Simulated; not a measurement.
## Simulated STM of Rh(110)-(2x1)-N added row

Aim: Tersoff-Hamann images and vacuum spectra of Rh(110)-(2x1)-N added row.

Main program and level: unnamed code; plane-wave DFT, PBEsol, built-in PAW, in the first sound run; inputs show where later runs differ.

Report form: the programs' logs are mostly left out.

## Step 1: Starting point

The cell holds 10 atoms: 9 Rh and 1 N. Cell: a = 3.800 Å, b = 5.374 Å, c = 22.474 Å, α = 90.0°, β = 90.0°, γ = 90.0°. Vacuum lies along c.

## Step 2: Relaxation

The structure is relaxed first, because levels and dipoles at a surface follow the positions of the outer atoms.

input.yaml reads:

```yaml
crystal:
  lattice:
    - [3.8, 0.0, 0.0]
    - [0.0, 5.374011537, 0.0]
    - [0.0, 0.0, 22.474011537]
  atoms:
    - { symbol: Rh, position: [0.0, 0.0, 0.3782146319] }
    - { symbol: Rh, position: [0.0, 0.5, 0.3782146319] }
    - { symbol: Rh, position: [0.5, 0.25, 0.43799492] }
    - { symbol: Rh, position: [0.5, 0.75, 0.43799492] }
    - { symbol: Rh, position: [0.0, 0.0, 0.497775208] }
    - { symbol: Rh, position: [0.0, 0.5, 0.497775208] }
    - { symbol: Rh, position: [0.5, 0.25, 0.5575554961] }
    - { symbol: Rh, position: [0.5, 0.75, 0.5575554961] }
    - { symbol: Rh, position: [0.0, 0.0, 0.6173357842] }
    - { symbol: "N", position: [0.5, 0.0, 0.6217853681] }
kpoints:
  mp_grid: { grid: [7, 5, 1] }
hamiltonian:
  xc: pbesol
scf:
  occupations: { method: fermi_dirac, width: 0.1 }
  convergence: { dr2_threshold: 1.0e-08 }
efield:
  axis: 3
  dipole_correction: true
  ramp_position: 0.97
  ramp_width: 0.06
relax:
  f_tol: 0.015
  max_steps: 90
  constraints: [{ sites: [0, 1, 2, 3] }]
output:
  write_potential: true
  write_density: true
  volumetric_format: npy
```

Started as:

```bash
$ dft run input.yaml --threads 4 --pin off --max-ram 6144MiB --backend cpu --events-out ev --progress --plain --runs-dir out
```

Wall time 72 s (4 threads of Arm Neoverse V1, shared host); peak memory 1.3 GiB; 4.6 min of CPU time.

Relaxation path:

| step | energy less that of the first step (eV) | largest force component (eV/Å) |
| --- | --- | --- |
| 1 | 0.0000 | 1.4110 |
| 2 | -0.1540 | 0.4266 |
| 3 | -0.1737 | 0.1090 |
| 4 | -0.1744 | 0.0561 |
| 5 | -0.1745 | 0.0098 |

The run keeps the 4 symmetry operations that it works with, so distortions that break them were not tested.

The atoms that moved most (Å):

| atom | dx | dy | dz | length |
| --- | --- | --- | --- | --- |
| Rh9 | 0.000 | 0.000 | -0.137 | 0.137 |
| Rh5 | 0.000 | 0.000 | -0.135 | 0.135 |
| N10 | 0.000 | 0.000 | -0.119 | 0.119 |
| Rh8 | 0.000 | -0.053 | -0.046 | 0.070 |
| Rh7 | 0.000 | 0.053 | -0.046 | 0.070 |
| Rh6 | 0.000 | 0.000 | -0.022 | 0.022 |

Numbers from this step:

- energy at zero smearing: -57420.4382 eV
- work function, upper face: 4.979 eV
- work function, lower face: 4.702 eV
- dipole along the normal: -0.03128 e·Å
- step between the vacuum levels: 0.2771 eV

The relaxation took 5 steps and lowered the energy by 0.17 eV; the largest force on the free atoms ends at 0.0098 eV/Å.

The work function of the upper face is 4.98 eV.

## Step 3: Band densities for the images

This step: plane-wave DFT, PBEsol, built-in PAW; Tersoff-Hamann images.

In the Tersoff-Hamann model the current follows the density of the states between the Fermi level and the bias, at the tip's place. That density is a faint tail, so the mesh is dense, empty bands are added and converged tightly, and narrow windows give the spectrum.

input.yaml reads:

```yaml
crystal:
  lattice:
    - [3.8, 0.0, 0.0]
    - [0.0, 5.374011537, 0.0]
    - [0.0, 0.0, 22.474011537]
  atoms:
    - { symbol: Rh, position: [0.0, 0.0, 0.3782146319] }
    - { symbol: Rh, position: [0.0, 0.5, 0.3782146319] }
    - { symbol: Rh, position: [0.5, 0.25, 0.43799492] }
    - { symbol: Rh, position: [0.5, 0.75, 0.43799492] }
    - { symbol: Rh, position: [0.0, 0.0, 0.4917588704] }
    - { symbol: Rh, position: [0.0, 0.5, 0.4968008728] }
    - { symbol: Rh, position: [0.5, 0.2598271524, 0.5555173441] }
    - { symbol: Rh, position: [0.5, 0.7401728476, 0.5555173441] }
    - { symbol: Rh, position: [0.0, 0.0, 0.6112195898] }
    - { symbol: "N", position: [0.5, 0.0, 0.6164715667] }
kpoints:
  mp_grid: { grid: [16, 12, 1] }
hamiltonian:
  xc: pbesol
scf:
  occupations: { method: fermi_dirac, width: 0.05 }
  convergence: { dr2_threshold: 1.0e-09 }
  n_extra_bands: 22
efield:
  axis: 3
  dipole_correction: true
  ramp_position: 0.97
  ramp_width: 0.06
output:
  band_densities:
    - { e_range: [-0.3, 0] }
    - { e_range: [-1.0, 0] }
    - { e_range: [-2.0, 0] }
    - { e_range: [0, 0.3] }
    - { e_range: [0, 1.0] }
    - { e_range: [0, 2.0] }
    - { e_range: [-2.0, -1.8] }
    - { e_range: [-1.8, -1.6] }
    - { e_range: [-1.6, -1.4] }
    - { e_range: [-1.4, -1.2] }
    - { e_range: [-1.2, -1.0] }
    - { e_range: [-1.0, -0.8] }
    - { e_range: [-0.8, -0.6] }
    - { e_range: [-0.6, -0.4] }
    - { e_range: [-0.4, -0.2] }
    - { e_range: [-0.2, 0.0] }
    - { e_range: [0.0, 0.2] }
    - { e_range: [0.2, 0.4] }
    - { e_range: [0.4, 0.6] }
    - { e_range: [0.6, 0.8] }
    - { e_range: [0.8, 1.0] }
    - { e_range: [1.0, 1.2] }
    - { e_range: [1.2, 1.4] }
    - { e_range: [1.4, 1.6] }
    - { e_range: [1.6, 1.8] }
    - { e_range: [1.8, 2.0] }
  band_residual_tolerance: 0.0001
  dos: { projected: true, e_range: [-5, 4] }
  write_potential: true
  write_density: true
  volumetric_format: npy
```

Wall time 2.3 min (4 threads); peak memory 3.2 GiB.

This step gave:

```yaml
energy_at_zero_smearing: -57420.4321 eV
work_function_upper_face: 4.974 eV
work_function_lower_face: 4.704 eV
dipole_along_the_normal: -0.03051 e·Å
decay_constant_at_minus_0p3_v: 1.247 Å⁻¹
decay_constant_at_minus_1_v: 1.282 Å⁻¹
decay_constant_at_minus_2_v: 1.302 Å⁻¹
decay_constant_at_plus_0p3_v: 1.225 Å⁻¹
decay_constant_at_plus_1_v: 1.187 Å⁻¹
decay_constant_at_plus_2_v: 1.185 Å⁻¹
step_between_the_vacuum_levels: 0.2703 eV
```

Tip height over the top atom over a1 and a2. Constant current at the density 2.997e-05 e/Å^3, sample bias +0.3 V.

Ten even steps from '0' (1.90 Å) to '9' (3.36 Å):
```
999999999888888888899999999
999999988888888888888999999
999888888877777777888888899
888887777766666666777778888
777776666655555555666667777
666555554443333334445555566
444444333222111122233344444
333322221100000000112222333
222222111000000000011122222
333322221100000000112222333
444444333222111122233344444
666555554443333334445555566
777776666655555555666667777
888887777766666666777778888
999888888877777777888888899
999999988888888888888999999
999999999888888888899999999
999999999988888888999999999
```
Columns: a1 from 0 to 0.963; rows upwards: a2 from 0 to 0.944.

Tip height over the top atom over a1 and a2. Constant current at the density 2.239e-07 e/Å^3, sample bias +0.3 V.

Ten even steps from '_' (4.47 Å) to '@' (5.24 Å):
```
@@@@@@@@@@@@@@@@@@@@@@%%%%%%%%%%%%@@@@@@@@@@@@@@@@@@@@
@@@@@@@@@@@@@@%%%%%%%%%%%%%%%%%%%%%%%%%%%%@@@@@@@@@@@@
%%%%%%%%%%%%%%%%%%%%################%%%%%%%%%%%%%%%%%%
####################****************##################
****************++++++++++++++++++++++++**************
++++++++++============------------============++++++++
----------------::::::::::::::::::::::::--------------
::::::::::::........________________........::::::::::
::..............________________________..............
::::::::::::........________________........::::::::::
----------------::::::::::::::::::::::::--------------
++++++++++============------------============++++++++
****************++++++++++++++++++++++++**************
####################****************##################
%%%%%%%%%%%%%%%%%%%%################%%%%%%%%%%%%%%%%%%
@@@@@@@@@@@@@@%%%%%%%%%%%%%%%%%%%%%%%%%%%%@@@@@@@@@@@@
@@@@@@@@@@@@@@@@@@@@@@%%%%%%%%%%%%@@@@@@@@@@@@@@@@@@@@
@@@@@@@@@@@@@@@@@@@@@@@@@@@@@@@@@@@@@@@@@@@@@@@@@@@@@@
```
Columns: a1 from 0 to 0.963; rows upwards: a2 from 0 to 0.944.

Tip height over the top atom over a1 and a2. Constant current at the density 1.283e-04 e/Å^3, sample bias +1 V.

Ten even steps from '_' (1.97 Å) to '@' (3.38 Å):
```
@@@@@@@@@@@@@@%%%%%%%%%%########%%%%%%%%%%@@@@@@@@@@@@
@@@@@@@@@@@@%%%%%%%%################%%%%%%%%@@@@@@@@@@
@@@@@@%%%%%%%%%%########********########%%%%%%%%%%@@@@
%%%%%%%%%%########********++++********########%%%%%%%%
##########********++++++========++++++********########
********++++++++======------------======++++++++******
==============----::::::........::::::----============
----------::::::......____________......::::::--------
------::::::::....____________________....::::::::----
----------::::::......____________......::::::--------
==============----::::::........::::::----============
********++++++++======------------======++++++++******
##########********++++++========++++++********########
%%%%%%%%%%########********++++********########%%%%%%%%
@@@@@@%%%%%%%%%%########********########%%%%%%%%%%@@@@
@@@@@@@@@@@@%%%%%%%%################%%%%%%%%@@@@@@@@@@
@@@@@@@@@@@@@@%%%%%%%%%%########%%%%%%%%%%@@@@@@@@@@@@
@@@@@@@@@@@@@@@@%%%%%%%%########%%%%%%%%@@@@@@@@@@@@@@
```
Columns: a1 from 0 to 0.963; rows upwards: a2 from 0 to 0.944.

Tip height over the top atom over a1 and a2. Constant current at the density 1.117e-06 e/Å^3, sample bias +1 V.

Ten even steps from '_' (4.61 Å) to '@' (5.23 Å):
```
@@@@@@@@@@@@@@%%%%%%%%%%########%%%%%%%%%%@@@@@@@@@@@@
@@@@@@@@@@%%%%%%%%####################%%%%%%%%@@@@@@@@
%%%%%%%%%%%%##########************##########%%%%%%%%%%
############**********++++++++++++**********##########
************++++++++================++++++++**********
++++++++========----------::::----------========++++++
--------------::::::................::::::------------
::::::::::::........________________........::::::::::
::::::::::......________________________......::::::::
::::::::::::........________________........::::::::::
--------------::::::................::::::------------
++++++++========----------::::----------========++++++
************++++++++================++++++++**********
############**********++++++++++++**********##########
%%%%%%%%%%%%##########************##########%%%%%%%%%%
@@@@@@@@@@%%%%%%%%####################%%%%%%%%@@@@@@@@
@@@@@@@@@@@@@@%%%%%%%%%%########%%%%%%%%%%@@@@@@@@@@@@
@@@@@@@@@@@@@@@@%%%%%%%%%%####%%%%%%%%%%@@@@@@@@@@@@@@
```
Columns: a1 from 0 to 0.963; rows upwards: a2 from 0 to 0.944.

Density over a1 and a2. Constant height 5 Å over the top atom, sample bias +0.3 V.

Values in units of 1e-7 e/Å³, 12 rows by 16 columns, each cell a mean:
```
3.9 3.9 3.8 3.7 3.5 3.4 3.3 3.2 3.2 3.2 3.3 3.4 3.6 3.7 3.8 3.9
3.4 3.4 3.3 3.2 3.1 2.9 2.8 2.8 2.7 2.8 2.9 3.0 3.1 3.2 3.3 3.4
2.5 2.5 2.4 2.4 2.3 2.2 2.1 2.0 2.0 2.0 2.1 2.2 2.3 2.4 2.5 2.5
1.8 1.8 1.8 1.7 1.6 1.5 1.5 1.4 1.4 1.5 1.5 1.6 1.7 1.7 1.8 1.8
1.2 1.2 1.2 1.1 1.1 1.0 1.0 0.9 0.9 0.9 1.0 1.0 1.1 1.1 1.2 1.2
1.0 1.0 0.9 0.9 0.9 0.8 0.8 0.8 0.7 0.8 0.8 0.8 0.9 0.9 1.0 1.0
1.1 1.1 1.1 1.0 1.0 0.9 0.9 0.9 0.9 0.9 0.9 0.9 1.0 1.0 1.1 1.1
1.5 1.5 1.5 1.4 1.4 1.3 1.2 1.2 1.2 1.2 1.3 1.3 1.4 1.4 1.5 1.5
2.3 2.3 2.3 2.2 2.1 2.0 1.9 1.9 1.9 1.9 1.9 2.0 2.1 2.2 2.3 2.3
3.1 3.0 3.0 2.9 2.7 2.6 2.5 2.5 2.5 2.5 2.6 2.7 2.8 2.9 3.0 3.1
3.8 3.8 3.7 3.6 3.4 3.3 3.2 3.1 3.1 3.1 3.2 3.3 3.5 3.6 3.7 3.8
4.1 4.1 4.0 3.8 3.7 3.5 3.4 3.3 3.3 3.4 3.5 3.6 3.7 3.9 4.0 4.1
```
Columns: a1 from 0 to 0.963; rows upwards: a2 from 0 to 0.944.

The local density of states 4 A over the top atom by energy, zero at the Fermi level; values in e/(Å³ eV):

| energy (eV) | mean over the cell | over N (atom 10) | over Rh (atom 9) |
| --- | --- | --- | --- |
| -1.90 | 8.2e-7 | 8.2e-7 | 2.1e-6 |
| -1.70 | 1.3e-6 | 1.2e-6 | 2.3e-6 |
| -1.50 | 1.5e-6 | 1.9e-6 | 2.9e-6 |
| -1.30 | 3.4e-6 | 3.8e-6 | 6.8e-6 |
| -1.10 | 2.9e-6 | 3.6e-6 | 5.1e-6 |
| -0.90 | 5.8e-6 | 7.3e-6 | 9.7e-6 |
| -0.70 | 7.9e-6 | 8.4e-6 | 1.8e-5 |
| -0.50 | 6.1e-6 | 6.5e-6 | 1.2e-5 |
| -0.30 | 9.5e-6 | 1.2e-5 | 1.9e-5 |
| -0.10 | 4.5e-6 | 6.1e-6 | 9.1e-6 |
| 0.10 | 4.6e-6 | 5.8e-6 | 8.7e-6 |
| 0.30 | 1.5e-5 | 2.2e-5 | 3.2e-5 |
| 0.50 | 1.2e-5 | 1.3e-5 | 2.4e-5 |
| 0.70 | 1.3e-5 | 1.2e-5 | 2.5e-5 |
| 0.90 | 1.7e-5 | 2.4e-5 | 3.8e-5 |
| 1.10 | 1.7e-5 | 1.9e-5 | 3.7e-5 |
| 1.30 | 6.8e-6 | 6.9e-6 | 1.5e-5 |
| 1.50 | 5.5e-6 | 6.1e-6 | 1.3e-5 |
| 1.70 | 3.1e-6 | 4.3e-6 | 6.1e-6 |
| 1.90 | 2.5e-6 | 1.1e-6 | 6.3e-6 |

States from -0.3 to 0 eV. Planar mean of the window's density against height over the top atom:

| height over the top atom (Å) | planar mean of the window's density (e/Å³) |
| --- | --- |
| 1.50 | 7.0e-4 |
| 1.75 | 3.8e-4 |
| 2.00 | 2.0e-4 |
| 2.25 | 1.1e-4 |
| 2.50 | 5.9e-5 |
| 2.75 | 3.2e-5 |
| 3.00 | 1.7e-5 |
| 3.25 | 9.3e-6 |
| 3.50 | 5.0e-6 |
| 3.75 | 2.7e-6 |
| 4.00 | 1.4e-6 |
| 4.25 | 7.7e-7 |
| 4.50 | 4.1e-7 |
| 4.75 | 2.2e-7 |
| 5.00 | 1.2e-7 |
| 5.25 | 6.3e-8 |
| 5.50 | 3.4e-8 |
| 5.75 | 1.8e-8 |
| 6.00 | 9.8e-9 |
| 6.25 | 5.3e-9 |
| 6.50 | 2.9e-9 |
| 6.75 | 1.6e-9 |
| 7.00 | 9.0e-10 |

Projected DOS per atom over height of the atomic layer and energy from the Fermi level. Layers: Rh2 Rh2 Rh2 Rh2 RhN from below.

Ten even steps from '_' (0.13 states/eV) to '@' (2.35 states/eV), each cell a mean:
```
__________
__________
__________
__________
______....
________..
..__..::::
::::::--::
##%%##++::
@@##**++::
@@**==##--
@@====++==
##++++++++
@@++++++==
##--======
@@####%%--
%%##**##::
##****##::
++**--**--
==**++==..
::**%%++..
::**%%--..
```
Columns: height of the atomic layer (Å) from 8.5 to 13.8; rows upwards: energy from the Fermi level (eV) from -4.97 to 3.92.

Band density in the cb plane at fractional x = 0.500, with atoms of Rh and N within 0.2 Å of it.

Ten steps, logarithmic in the rise over the least value, from '0' (0.00 Å⁻³) to '9' (0.39 Å⁻³), each cell a mean:
```
00001111123433112332234431000000000000000000
00001111246776314666422211000000000000000000
00000112467998426987542100000000000000000000
00000112589997426899863100000000000000000000
00000112478875213578863100000000000000000000
00000111245553112455542100000000000000000000
00000111112221101222221000000000000000000000
00000111123432111333331000000000000000000000
00000112367764212567753100000000000000000000
00000012589986325679863100000000000000000000
00000112479998426998753100000000000000000000
00000112357887425776522110000000000000000000
00001111135554213444223321000000000000000000
00001111112221101221244541000000000000000000
```
Columns run along c (16.0 Å, from fractional 0.26 to 0.97 of the cell), rows up along b (5.4 Å). Atoms in or near the plane, at fractional coordinates: Rh at (0.44, 0.25), Rh at (0.44, 0.75), Rh at (0.56, 0.26), Rh at (0.56, 0.74), N at (0.62, 0.00).

Band density in the cb plane at fractional x = 0.500, with atoms of Rh and N within 0.2 Å of it.

Ten steps, logarithmic in the rise over the least value, from '0' (0.00 × 1e-1 Å⁻³) to '9' (9.56 × 1e-1 Å⁻³), each cell a mean:
```
00001122223443112333334532000000000000000000
00001122346775324667533321000000000000000000
00001122468997426998742210000000000000000000
00001113579997426899863210000000000000000000
00001112468876324788863100000000000000000000
00001112245653213566542100000000000000000000
00001111122322111333321100000000000000000000
00001111234432112444432100000000000000000000
00001112357765224677753100000000000000000000
00001113579987425799863210000000000000000000
00001113579998426999753210000000000000000000
00001122467887325888632211000000000000000000
00001122235654213455333431000000000000000000
00001122112332111222245642000000000000000000
```
Columns run along c (16.0 Å, from fractional 0.26 to 0.97 of the cell), rows up along b (5.4 Å). Atoms in or near the plane, at fractional coordinates: Rh at (0.44, 0.25), Rh at (0.44, 0.75), Rh at (0.56, 0.26), Rh at (0.56, 0.74), N at (0.62, 0.00).

Band density in the cb plane at fractional x = 0.500, with atoms of Rh and N within 0.2 Å of it.

Values in Å⁻³, 8 rows by 16 columns, each cell a mean:
```
0.0 0.0 0.0 0.1 0.2 0.0 0.2 0.1 0.1 0.0 0.0 0.0 0.0 0.0 0.0 0.0
0.0 0.0 0.0 0.6 1.0 0.1 1.0 0.5 0.0 0.0 0.0 0.0 0.0 0.0 0.0 0.0
0.0 0.0 0.0 0.5 0.7 0.1 0.6 0.6 0.0 0.0 0.0 0.0 0.0 0.0 0.0 0.0
0.0 0.0 0.0 0.1 0.1 0.0 0.1 0.1 0.0 0.0 0.0 0.0 0.0 0.0 0.0 0.0
0.0 0.0 0.0 0.1 0.2 0.0 0.2 0.2 0.0 0.0 0.0 0.0 0.0 0.0 0.0 0.0
0.0 0.0 0.0 0.6 1.0 0.1 0.9 0.7 0.0 0.0 0.0 0.0 0.0 0.0 0.0 0.0
0.0 0.0 0.0 0.4 0.8 0.1 0.7 0.4 0.0 0.0 0.0 0.0 0.0 0.0 0.0 0.0
0.0 0.0 0.0 0.1 0.1 0.0 0.1 0.1 0.2 0.0 0.0 0.0 0.0 0.0 0.0 0.0
```
Columns run along c (16.0 Å, from fractional 0.26 to 0.97 of the cell), rows up along b (5.4 Å). Atoms in or near the plane, at fractional coordinates: Rh at (0.44, 0.25), Rh at (0.44, 0.75), Rh at (0.56, 0.26), Rh at (0.56, 0.74), N at (0.62, 0.00).

By hand: a state at energy E under a flat barrier decays with κ = 0.512 √(barrier in eV) Å⁻¹. For the window at +0.3 V the mean barrier is 4.97 − (+0.15) = 4.82 eV, so κ = 1.13 Å⁻¹ for states at the zone centre; the fit gives 1.23 Å⁻¹. It is larger, as for states with momentum along the surface, which decay faster.

Over the biases and setpoints the corrugation runs from 0.44 to 1.5 Å.

(Continued in part 2 of 2.)

[Logs are printed without paths, hosts, clocks, repeated set-up lines and the standing remarks that a program may print on its own settings, such as how far it seeks lower states.]

[Hosts, paths, dates, database ids (printed as entryN), source tags and the programs' standing remarks are cut or masked in the printed files.]
